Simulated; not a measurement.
```cif
data_ti2pt
_symmetry_space_group_name_H-M 'Fm-3m'
_symmetry_Int_Tables_number 225
_cell_length_a 6.1184
_cell_length_b 6.1184
_cell_length_c 6.1184
_cell_angle_alpha 90.000
_cell_angle_beta 90.000
_cell_angle_gamma 90.000
_cell_volume 229.04
loop_
_atom_site_label
_atom_site_type_symbol
_atom_site_symmetry_multiplicity
_atom_site_Wyckoff_symbol
_atom_site_fract_x
_atom_site_fract_y
_atom_site_fract_z
_atom_site_occupancy
Pt1 Pt 4 a 0.00000 0.00000 0.00000 1
Ti1 Ti 8 c 0.25000 0.25000 0.75000 1
_calc_subject 'Ti2Pt: relaxing a made-up structure'
_calc_method 'DFT, PBE, plane-wave PAW, files of the set soft_1, scalar-relativistic, no spin, cell and ions relaxed at zero pressure; PAW set soft_1'
_calc_program 'unnamed code'
_calc_settings 'cutoff 420 eV, 8×8×8 k-mesh, Fermi-Dirac occupations, smearing width 0.05 eV, PAW set soft 1'
_calc_cost '1 run, 3.5 s in all on 4 threads of Intel Xeon 6975P-C (Granite Rapids), shared host (the runs of this entry)'
_calc_notes 'Spin-orbit coupling is left out, which can matter for elements this heavy. The runs have no spin, and magnetism wasn’t tested.'
_calc_space_group_relaxed 'Fm-3m'
_calc_conventional_cell 'a = 6.118, b = 6.118, c = 6.118 Å; α = 90.0°, β = 90.0°, γ = 90.0°'
_calc_volume_per_atom '19.09 Å³ (guess 15.21)'
```

[Logs are printed without paths, hosts, clocks, repeated set-up lines and the standing remarks that a program may print on its own settings, such as how far it seeks lower states.]

[Hosts, paths, dates, database ids (printed as entryN), source tags and the programs' standing remarks are cut or masked in the printed files.]
